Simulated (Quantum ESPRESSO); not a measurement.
## BeCdO2 (invented, CuAu-ordered zincblende type): deformation potentials from strained cells

Wanted: volume and shear deformation potentials of BeCdO2 (invented, CuAu-ordered zincblende type), with elastic constants from the same runs. The cell was relaxed beforehand at this level; its volume lies 6.6 % under that of the starting entry.

Calculated with Quantum ESPRESSO 7.5; DFT PBE, scalar-relativistic, plane waves, GBRV ultrasoft pseudopotentials.

## Step 1: Set-up

Symmetry: P-4m2, No. 115, tetragonal system. Conventional cell: a = 3.015 Å, b = 3.015 Å, c = 4.870 Å, α = 90.00°, β = 90.00°, γ = 90.00°. Nearest to Be lie 4 O at 1.72 Å. Cd has 4 O at 2.20 Å nearest. Nearest to O lie 2 Be at 1.72 Å and 2 Cd at 2.20 Å. Farther neighbours and most contacts between anions are not listed.

## Step 2: Ground state

The self-consistent density of the unstrained cell, on which its band runs build.

Contents of scf.in:

```
 &control
    calculation='scf',
    prefix='x',
    outdir='./tmp',
    pseudo_dir='./pseudo',
    tprnfor=.true.,
    tstress=.true.,
 /
 &system
    ibrav=0,
    nat=4,
    ntyp=3,
    ecutwfc=45.0,
    ecutrho=270.0,
    occupations='fixed',
    nbnd=16,
 /
 &electrons
    conv_thr=1.0d-12,
    mixing_beta=0.7,
    electron_maxstep=100,
 /
ATOMIC_SPECIES
 Be      9.0122  Be.upf
 Cd    112.4140  Cd.upf
 O      15.9990  O.upf
CELL_PARAMETERS angstrom
     3.014934969    0.000000000    0.000000000
     0.000000000    3.014934969    0.000000000
     0.000000000    0.000000000    4.869757661
ATOMIC_POSITIONS crystal
 Be     0.000000000   0.000000000   0.000000000
 Cd     0.500000000   0.500000000   0.500000000
 O      0.000000000   0.500000000   0.171344357
 O      0.500000000   0.000000000   0.828655643
K_POINTS automatic
 8 8 6 0 0 0
```

Command:

```
> OMP_NUM_THREADS=1 mpirun -n 4 pw.x -nk 4 -in scf.in > scf.out
```

What it wrote:

```text
Program PWSCF v.7.5

     This program is part of the open-source Quantum ESPRESSO suite
     for quantum simulation of materials; please cite
         "P. Giannozzi et al., J. Phys.:Condens. Matter 21 395502 (2009);
         "P. Giannozzi et al., J. Phys.:Condens. Matter 29 465901 (2017);
         "P. Giannozzi et al., J. Chem. Phys. 152 154105 (2020);
     in publications or presentations arising from this work. More details at

     Message from routine setup:
[...]
Computing stress (Cartesian axis) and pressure

     negative rho (up, down):  2.226E-02 0.000E+00
          total   stress  (Ry/bohr**3)                   (kbar)     P=        3.00
   0.00002485  -0.00000000   0.00000000            3.66       -0.00        0.00
  -0.00000000   0.00002485   0.00000000           -0.00        3.66        0.00
   0.00000000   0.00000000   0.00001155            0.00        0.00        1.70

     Writing all to output data dir ./tmp/x.save/ :
     XML data file, charge density, pseudopotentials, collected wavefunctions

   JOB DONE.
[key lines of the parts left out:]
!    total energy              =    -207.76211688 Ry
convergence has been achieved in  14 iterations
```

Run time: 8.2 s. Hardware: 4 MPI ranks of Arm Neoverse V2, shared host; peak memory 0.09 GiB.

This step gave:

| Item | Value |
| --- | --- |
| free energy | -2826.7476 eV |
| energy per atom | -706.6869 eV |
| volume per atom | 11.07 Å³ |
| pressure | 0.3007 GPa |
| gap on the ground-state mesh | 0.8961 eV |

At this level the gap is 0.90 eV on the k-mesh of the self-consistent run, which can miss the band edges.

## Step 3: Curvature at the band edges

The curvature is taken from levels at small steps around each extremum, in 13 directions and at two step lengths.

Contents of bands.in:

```
 &control
  verbosity = 'high'
    calculation='bands',
    prefix='x',
    outdir='./tmp',
    pseudo_dir='./pseudo',
 /
 &system
  nbnd = 24
    ibrav=0,
    nat=4,
    ntyp=3,
    ecutwfc=45.0,
    ecutrho=270.0,
    occupations='fixed',
 /
 &electrons
  diago_full_acc = .true.
  diago_thr_init = 1.0d-9
    conv_thr=1.0d-12,
    mixing_beta=0.7,
    electron_maxstep=100,
 /
ATOMIC_SPECIES
 Be      9.0122  Be.upf
 Cd    112.4140  Cd.upf
 O      15.9990  O.upf
CELL_PARAMETERS angstrom
     3.014934969    0.000000000    0.000000000
     0.000000000    3.014934969    0.000000000
     0.000000000    0.000000000    4.869757661
ATOMIC_POSITIONS crystal
 Be     0.000000000   0.000000000   0.000000000
 Cd     0.500000000   0.500000000   0.500000000
 O      0.000000000   0.500000000   0.171344357
 O      0.500000000   0.000000000   0.828655643
K_POINTS crystal
 159
   0.000000000  0.000000000  0.000000000 1
   0.003838734  0.000000000  0.000000000 1
   0.000000000  0.003838734  0.000000000 1
   0.000000000  0.000000000  0.006200368 1
   0.002714395  0.002714395  0.000000000 1
   0.002714395 -0.002714395  0.000000000 1
   0.002714395  0.000000000  0.004384322 1
   0.002714395  0.000000000 -0.004384322 1
      [... 151 more points cut here ...]
```

Command:

```
> OMP_NUM_THREADS=1 mpirun -n 4 pw.x -nk 4 -in bands.in > bands.out
```

What it wrote:

```text
[banner, memory and clock lines left out]
Program PWSCF v.7.5

     Atomic positions and unit cell read from directory:
     ./tmp/x.save/

     Message from routine setup:
     using ibrav=0 with symmetry is DISCOURAGED, use correct ibrav instead

     G-vector sticks info

     bravais-lattice index     =            0
     lattice parameter (alat)  =       5.6974  a.u.
     unit-cell volume          =     298.7169 (a.u.)^3
     number of atoms/cell      =            4
     number of atomic types    =            3
     number of electrons       =        28.00
[...]
18.6485  20.8884  21.0277  21.2172  21.2172  23.1493  23.1493  25.9635

          k = 0.0038 0.0000 0.0000 (  1511 PWs)   bands (ev):

[...]
k = 0.0000 0.0038 0.0000 (  1511 PWs)   bands (ev):

[...]
k = 0.0000 0.0000 0.0038 (  1515 PWs)   bands (ev):

[...]
[... levels at further points cut ...]
          k = 0.2640 0.2197-0.3317 (  1527 PWs)   bands (ev):

[...]
2.8493   4.0277   5.1372   5.6667   6.1195   7.5391  11.3045  15.5481
    17.2386  18.3470  18.7509  20.4296  21.9015  22.4280  25.5245  25.8232

     XML data file, pseudopotentials, collected wavefunctions
```

Run time: 16 s. Hardware: 4 MPI ranks; peak memory 0.09 GiB; 62 s of CPU time.

This step gave:

| Quantity | Value |
| --- | --- |
| gap | 0.8961 eV |
| least direct gap at the extrema | 0.8961 eV |

Principal masses from central differences at 0.008 and 0.03 1/Å; none where several bands meet, where no mass tensor could be fitted or where the gap at the point is too small for a parabola; 0.04 and 0.08 1/Å away from Γ, extrapolated to zero step, since the plane-wave count jumps with k. Band extrema:

```
      band             point      k1      k2    k3  valleys in the zone  degeneracy  E - E_VBM (eV)  direct gap there (eV)  m1 (m_e)  m2 (m_e)  m3 (m_e)  DOS mass of one valley (m_e)  conductivity mass (m_e)  non-parabolicity (1/eV)
conduction                 Γ       0       0     0                    1           1          0.8961                 0.8961     0.192     0.192     0.286                         0.219                    0.216                        -
   valence                 Γ       0       0     0                    1           2               0                 0.8961         -         -         -                             -                        -                        -
   valence  (0.24,0.24,-0.5)  0.2418  0.2419  -0.5                    4           1         -0.1595                  3.765      1.15      4.63      4.63                          2.91                      2.3                        -
```

The refined gap is 0.896 eV, within a few meV of the value on the ground-state mesh.

## Step 4: Ground state of the strained cell: uniform, +1 %

Uniform scaling of the cell gives the volume potentials and the stiffness against it.

The cell differs from the one that the last finished run ended in (a 3.015 → 3.045 Å, b 3.015 → 3.045 Å, c 4.870 → 4.918 Å).

Contents of relax.in:

```
 &control
    calculation='relax',
    prefix='x',
    outdir='./tmp',
    pseudo_dir='./pseudo',
    tprnfor=.true.,
    tstress=.true.,
    forc_conv_thr=1.5d-04,
    etot_conv_thr=1.0d-06,
    nstep=40,
 /
 &system
    ibrav=0,
    nat=4,
    ntyp=3,
    ecutwfc=45.0,
    ecutrho=270.0,
    occupations='fixed',
    nbnd=16,
 /
 &electrons
    conv_thr=1.0d-10,
    mixing_beta=0.7,
    electron_maxstep=100,
 /
 &ions
 /
ATOMIC_SPECIES
 Be      9.0122  Be.upf
 Cd    112.4140  Cd.upf
 O      15.9990  O.upf
CELL_PARAMETERS angstrom
     3.045084319    0.000000000    0.000000000
     0.000000000    3.045084319    0.000000000
     0.000000000    0.000000000    4.918455238
ATOMIC_POSITIONS crystal
 Be     0.000000000   0.000000000   0.000000000
 Cd     0.500000000   0.500000000   0.500000000
 O      0.000000000   0.500000000   0.171344357
 O      0.500000000   0.000000000   0.828655643
K_POINTS automatic
 6 6 4 0 0 0
```

Command:

```
> OMP_NUM_THREADS=1 mpirun -n 4 pw.x -nk 4 -in relax.in > relax.out
```

What it wrote:

```text
[banner, memory and clock lines left out]
Program PWSCF v.7.5

     Message from routine setup:
     using ibrav=0 with symmetry is DISCOURAGED, use correct ibrav instead

     G-vector sticks info

     bravais-lattice index     =            0
     lattice parameter (alat)  =       5.7544  a.u.
     unit-cell volume          =     307.7684 (a.u.)^3
     number of atoms/cell      =            4
     number of atomic types    =            3
     number of electrons       =        28.00
[...]
bfgs converged in   5 scf cycles and   4 bfgs steps
     (criteria: energy <  1.0E-06 Ry, force <  1.5E-04 Ry/Bohr)

     End of BFGS Geometry Optimization

     Final energy             =    -207.7610203860 Ry

     File ./tmp/x.bfgs deleted, as requested
Begin final coordinates

ATOMIC_POSITIONS (crystal)
[...]
O                0.0000000000        0.5000000000        0.1721948611
O                0.5000000000        0.0000000000        0.8278051389
End final coordinates

     XML data file, charge density, pseudopotentials, collected wavefunctions
[key lines of the parts left out:]
!    total energy              =    -207.76102039 Ry
convergence has been achieved in   1 iterations
```

Elapsed: 13 s, on 4 MPI ranks; peak memory 0.18 GiB; 51 s of CPU time.

No atom moved by 0.005 Å in the relaxation.

A gap read on the k-mesh alone can miss the band edges.

## Step 5: Strained cell: uniform, +1 %

The levels at the band extrema in this cell.

Contents of bands.in:

```
 &control
  verbosity = 'high'
    calculation='bands',
    prefix='x',
    outdir='./tmp',
    pseudo_dir='./pseudo',
 /
 &system
  nbnd = 22
    ibrav=0,
    nat=4,
    ntyp=3,
    ecutwfc=45.0,
    ecutrho=270.0,
    occupations='fixed',
 /
 &electrons
  diago_full_acc = .true.
  diago_thr_init = 1.0d-9
    conv_thr=1.0d-10,
    mixing_beta=0.7,
    electron_maxstep=100,
 /
 ATOMIC_SPECIES
 Be      9.0122  Be.upf
 Cd    112.4140  Cd.upf
 O      15.9990  O.upf
CELL_PARAMETERS angstrom
     3.045084319    0.000000000    0.000000000
     0.000000000    3.045084319    0.000000000
     0.000000000    0.000000000    4.918455238
ATOMIC_POSITIONS crystal
 Be     0.000000000   0.000000000   0.000000000
 Cd     0.500000000   0.500000000   0.500000000
 O      0.000000000   0.500000000   0.172194861
 O      0.500000000   0.000000000   0.827805139
K_POINTS crystal
 2
   0.000000000  0.000000000  0.000000000 1
   0.000000000  0.000000000  0.000000000 1
```

Command:

```
> OMP_NUM_THREADS=1 mpirun -n 4 pw.x -nk 4 -in bands.in > bands.out
```

What it wrote:

```text
[banner, memory and clock lines left out]
Program PWSCF v.7.5

     Atomic positions and unit cell read from directory:
     ./tmp/x.save/

     Message from routine setup:
     using ibrav=0 with symmetry is DISCOURAGED, use correct ibrav instead

     Message from routine divide_et_impera:
     suboptimal parallelization: some nodes have no k-points

     G-vector sticks info

     bravais-lattice index     =            0
     lattice parameter (alat)  =       5.7544  a.u.
     unit-cell volume          =     307.7684 (a.u.)^3
     number of atoms/cell      =            4
[...]
ethr =  1.00E-09,  avg # of iterations = 35.0

     End of band structure calculation

          k = 0.0000 0.0000 0.0000 (  1571 PWs)   bands (ev):

   -90.5934 -10.3856  -9.1199  -0.4207  -0.0168   0.4886   0.4886   0.8117
     2.6966   4.5565   4.5565   5.7609   7.2941   7.2941   8.1353  13.5725
    17.9152  20.2550  20.4573  20.5899  20.5899  22.4146

          k = 0.0000 0.0000 0.0000 (  1571 PWs)   bands (ev):

   -90.5934 -10.3856  -9.1199  -0.4207  -0.0168   0.4886   0.4886   0.8117
     2.6966   4.5565   4.5565   5.7609   7.2941   7.2941   8.1353  13.5725
    17.9152  20.2550  20.4573  20.5899  20.5899  22.4146

     XML data file, pseudopotentials, collected wavefunctions
```

It took 1.4 s on 4 MPI ranks; peak memory 0.18 GiB.

From the highest filled level of the list; bands 1 to 14 are filled. Levels at the listed points:

```
k1  k2  k3  band 12 (eV)  band 13 (eV)  band 14 (eV)  band 15 (eV)  band 16 (eV)  band 17 (eV)
 0   0   0        -1.533             0             0        0.8412         6.278         10.62
 0   0   0        -1.533             0             0        0.8412         6.278         10.62
```

## Step 6: Ground state of the strained cell: uniform, -1 %

The opposite sign, so that central differences cancel the even orders.

The cell differs from the one that the last finished run ended in (a 3.045 → 2.985 Å, b 3.045 → 2.985 Å, c 4.918 → 4.821 Å).

Edit relax.in of step 4 so:

```diff
@@ -32,5 +32,5 @@
 CELL_PARAMETERS angstrom
-     3.045084319    0.000000000    0.000000000
-     0.000000000    3.045084319    0.000000000
-     0.000000000    0.000000000    4.918455238
+     2.984785619    0.000000000    0.000000000
+     0.000000000    2.984785619    0.000000000
+     0.000000000    0.000000000    4.821060084
 ATOMIC_POSITIONS crystal
```

Command:

```
> OMP_NUM_THREADS=1 mpirun -n 4 pw.x -nk 4 -in relax.in > relax.out
```

What it wrote:

```text
[banner, memory and clock lines left out]
Program PWSCF v.7.5

     Message from routine setup:
     using ibrav=0 with symmetry is DISCOURAGED, use correct ibrav instead

     G-vector sticks info

     bravais-lattice index     =            0
     lattice parameter (alat)  =       5.6404  a.u.
     unit-cell volume          =     289.8447 (a.u.)^3
     number of atoms/cell      =            4
     number of atomic types    =            3
     number of electrons       =        28.00
[...]
bfgs converged in   4 scf cycles and   3 bfgs steps
     (criteria: energy <  1.0E-06 Ry, force <  1.5E-04 Ry/Bohr)

     End of BFGS Geometry Optimization

     Final energy             =    -207.7604324612 Ry

     File ./tmp/x.bfgs deleted, as requested
Begin final coordinates

ATOMIC_POSITIONS (crystal)
[...]
O                0.0000000000        0.5000000000        0.1704932453
O                0.5000000000        0.0000000000        0.8295067547
End final coordinates

     XML data file, charge density, pseudopotentials, collected wavefunctions
[key lines of the parts left out:]
!    total energy              =    -207.76043246 Ry
convergence has been achieved in   7 iterations
```

Wall time 11 s (4 MPI ranks); peak memory 0.18 GiB.

No atom moved by 0.005 Å in the relaxation.

## Step 7: Strained cell: uniform, -1 %

Edit bands.in of step 5 so:

```diff
@@ -28,5 +28,5 @@
 CELL_PARAMETERS angstrom
-     3.045084319    0.000000000    0.000000000
-     0.000000000    3.045084319    0.000000000
-     0.000000000    0.000000000    4.918455238
+     2.984785619    0.000000000    0.000000000
+     0.000000000    2.984785619    0.000000000
+     0.000000000    0.000000000    4.821060084
 ATOMIC_POSITIONS crystal
@@ -34,4 +34,4 @@
  Cd     0.500000000   0.500000000   0.500000000
- O      0.000000000   0.500000000   0.172194861
- O      0.500000000   0.000000000   0.827805139
+ O      0.000000000   0.500000000   0.170493245
+ O      0.500000000   0.000000000   0.829506755
 K_POINTS crystal
```

Command:

```
> OMP_NUM_THREADS=1 mpirun -n 4 pw.x -nk 4 -in bands.in > bands.out
```

What it wrote:

```text
[banner, memory and clock lines left out]
Program PWSCF v.7.5

     Atomic positions and unit cell read from directory:
     ./tmp/x.save/

     Message from routine setup:
     using ibrav=0 with symmetry is DISCOURAGED, use correct ibrav instead

     Message from routine divide_et_impera:
     suboptimal parallelization: some nodes have no k-points

     G-vector sticks info

     bravais-lattice index     =            0
     lattice parameter (alat)  =       5.6404  a.u.
     unit-cell volume          =     289.8447 (a.u.)^3
     number of atoms/cell      =            4
[...]
ethr =  1.00E-09,  avg # of iterations = 35.0

     End of band structure calculation

          k = 0.0000 0.0000 0.0000 (  1491 PWs)   bands (ev):

   -89.4932  -9.9332  -8.4989   0.2230   0.6061   1.2212   1.2212   1.6213
     3.3138   5.1466   5.1466   6.4450   8.1354   8.1354   9.0845  14.6309
    19.4091  21.5444  21.6213  21.8651  21.8651  23.9110

          k = 0.0000 0.0000 0.0000 (  1491 PWs)   bands (ev):

   -89.4932  -9.9332  -8.4989   0.2230   0.6061   1.2212   1.2212   1.6213
     3.3138   5.1466   5.1466   6.4450   8.1354   8.1354   9.0845  14.6309
    19.4091  21.5444  21.6213  21.8651  21.8651  23.9110

     XML data file, pseudopotentials, collected wavefunctions
```

Elapsed: 1.4 s, on 4 MPI ranks; peak memory 0.18 GiB.

From the highest filled level of the list; bands 1 to 14 are filled. Levels at the listed points:

```
k1  k2  k3  band 12 (eV)  band 13 (eV)  band 14 (eV)  band 15 (eV)  band 16 (eV)  band 17 (eV)
 0   0   0         -1.69             0             0        0.9492         6.496         11.27
 0   0   0         -1.69             0             0        0.9492         6.496         11.27
```

## Step 8: Ground state of the strained cell: along x, +1 %

A stretch along x gives the potentials and stresses for that axis.

The cell differs from the one that the last finished run ended in (a 2.985 → 3.045 Å, b 2.985 → 3.015 Å, c 4.821 → 4.870 Å).

Edit relax.in of step 6 so:

```diff
@@ -32,5 +32,5 @@
 CELL_PARAMETERS angstrom
-     2.984785619    0.000000000    0.000000000
-     0.000000000    2.984785619    0.000000000
-     0.000000000    0.000000000    4.821060084
+     3.045084319    0.000000000    0.000000000
+     0.000000000    3.014934969    0.000000000
+     0.000000000    0.000000000    4.869757661
 ATOMIC_POSITIONS crystal
```

Command:

```
> OMP_NUM_THREADS=1 mpirun -n 4 pw.x -nk 4 -in relax.in > relax.out
```

What it wrote:

```text
[banner, memory and clock lines left out]
Program PWSCF v.7.5

     Message from routine setup:
     using ibrav=0 with symmetry is DISCOURAGED, use correct ibrav instead

     G-vector sticks info

     bravais-lattice index     =            0
     lattice parameter (alat)  =       5.7544  a.u.
     unit-cell volume          =     301.7041 (a.u.)^3
     number of atoms/cell      =            4
     number of atomic types    =            3
     number of electrons       =        28.00
[...]
bfgs converged in   4 scf cycles and   3 bfgs steps
     (criteria: energy <  1.0E-06 Ry, force <  1.5E-04 Ry/Bohr)

     End of BFGS Geometry Optimization

     Final energy             =    -207.7618898919 Ry

     File ./tmp/x.bfgs deleted, as requested
Begin final coordinates

ATOMIC_POSITIONS (crystal)
[...]
O                0.0000000000        0.5000000000        0.1718021441
O                0.5000000000        0.0000000000        0.8290026033
End final coordinates

     XML data file, charge density, pseudopotentials, collected wavefunctions
[key lines of the parts left out:]
!    total energy              =    -207.76188989 Ry
convergence has been achieved in   7 iterations
```

The job ended after 17 s (4 MPI ranks; peak memory 0.18 GiB).

Hardly anything moved in the relaxation; the energy changed by under 0.2 meV an atom.

(Part 1 of 2 ends here.)

[Launcher and loader lines and one remark on files are left out of these logs.]

[Logs are printed without paths, hosts, clocks, repeated set-up lines and the standing remarks that a program may print on its own settings, such as how far it seeks lower states.]

[Hosts, paths, dates, database ids (printed as entryN), source tags and the programs' standing remarks are cut or masked in the printed files.]
